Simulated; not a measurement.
```xyz
9
Lattice="4.978 0.000 0.000 1.245 2.156 0.000 0.000 0.000 24.938" Properties=species:S:1:pos:R:3 subject="Simulated STM of Ni(111)-(2x1)-S, fcc site" method="plane-wave DFT, PBE, built-in PAW; Tersoff-Hamann images (and 3 further levels or steps)" program="unnamed code" settings_of_one_run="cutoff 420 eV, 18×30×1 k-mesh, Fermi-Dirac occupations, smearing width 0.05 eV, collinear spin, surface Ni(111)-(2x1)-S, fcc site, biases (-0.05, -0.4, -1.2, 0.05, 0.4, 1.2) V, heights (3, 4.5) Å, PAW set soft 2, starting moments 0.7 0.7 0.7 0.7 0.7 0.7 0.7 0.7 0 μB" cost="6 runs, 71 min in all on 4 threads of Arm Neoverse V1, shared host (the runs of this entry)" notes="The run is spin-polarised, with a total moment of 4.72 μB a cell (absolute 5.42). The program’s warnings: published levels not confirmed and xc potential rough in thin density. Windows of 0.1 eV or less hold few states of the mesh, so their images are sensitive to sampling. The in-plane cell was held at the value typed in, not relaxed." work_function="4.92 eV" filled_states_sample_bias_minus_0p05_v_setpoint_the_mean_density_at_3_a="corrugation 0.49 Å, highest over S" filled_states_sample_bias_minus_0p05_v_setpoint_the_mean_density_at_4p5_a="corrugation 0.20 Å, highest over S" filled_states_sample_bias_minus_0p4_v_setpoint_the_mean_density_at_3_a="corrugation 0.41 Å, highest over S" filled_states_sample_bias_minus_0p4_v_setpoint_the_mean_density_at_4p5_a="corrugation 0.16 Å, highest over S" filled_states_sample_bias_minus_1p2_v_setpoint_the_mean_density_at_3_a="corrugation 0.54 Å, highest over S" filled_states_sample_bias_minus_1p2_v_setpoint_the_mean_density_at_4p5_a="corrugation 0.24 Å, highest over S" empty_states_sample_bias_plus_0p05_v_setpoint_the_mean_density_at_3_a="corrugation 0.52 Å, highest over S" empty_states_sample_bias_plus_0p05_v_setpoint_the_mean_density_at_4p5_a="corrugation 0.22 Å, highest over S" empty_states_sample_bias_plus_0p4_v_setpoint_the_mean_density_at_3_a="corrugation 0.53 Å, highest over S" empty_states_sample_bias_plus_0p4_v_setpoint_the_mean_density_at_4p5_a="corrugation 0.23 Å, highest over S" empty_states_sample_bias_plus_1p2_v_setpoint_the_mean_density_at_3_a="corrugation 0.61 Å, highest over S" empty_states_sample_bias_plus_1p2_v_setpoint_the_mean_density_at_4p5_a="corrugation 0.27 Å, highest over S"
Ni    0.000    0.000    8.500
Ni    2.489    0.000    8.500
Ni    1.245    0.719   10.532
Ni    3.734    0.719   10.532
Ni    2.485    1.440   12.548
Ni    4.978    1.439   12.573
Ni   -0.036    0.021   14.650
Ni    2.507   -0.010   14.580
S     1.334    0.668   16.257
```

[Logs are printed without paths, hosts, clocks, repeated set-up lines and the standing remarks that a program may print on its own settings, such as how far it seeks lower states.]

[Hosts, paths, dates, database ids (printed as entryN), source tags and the programs' standing remarks are cut or masked in the printed files.]
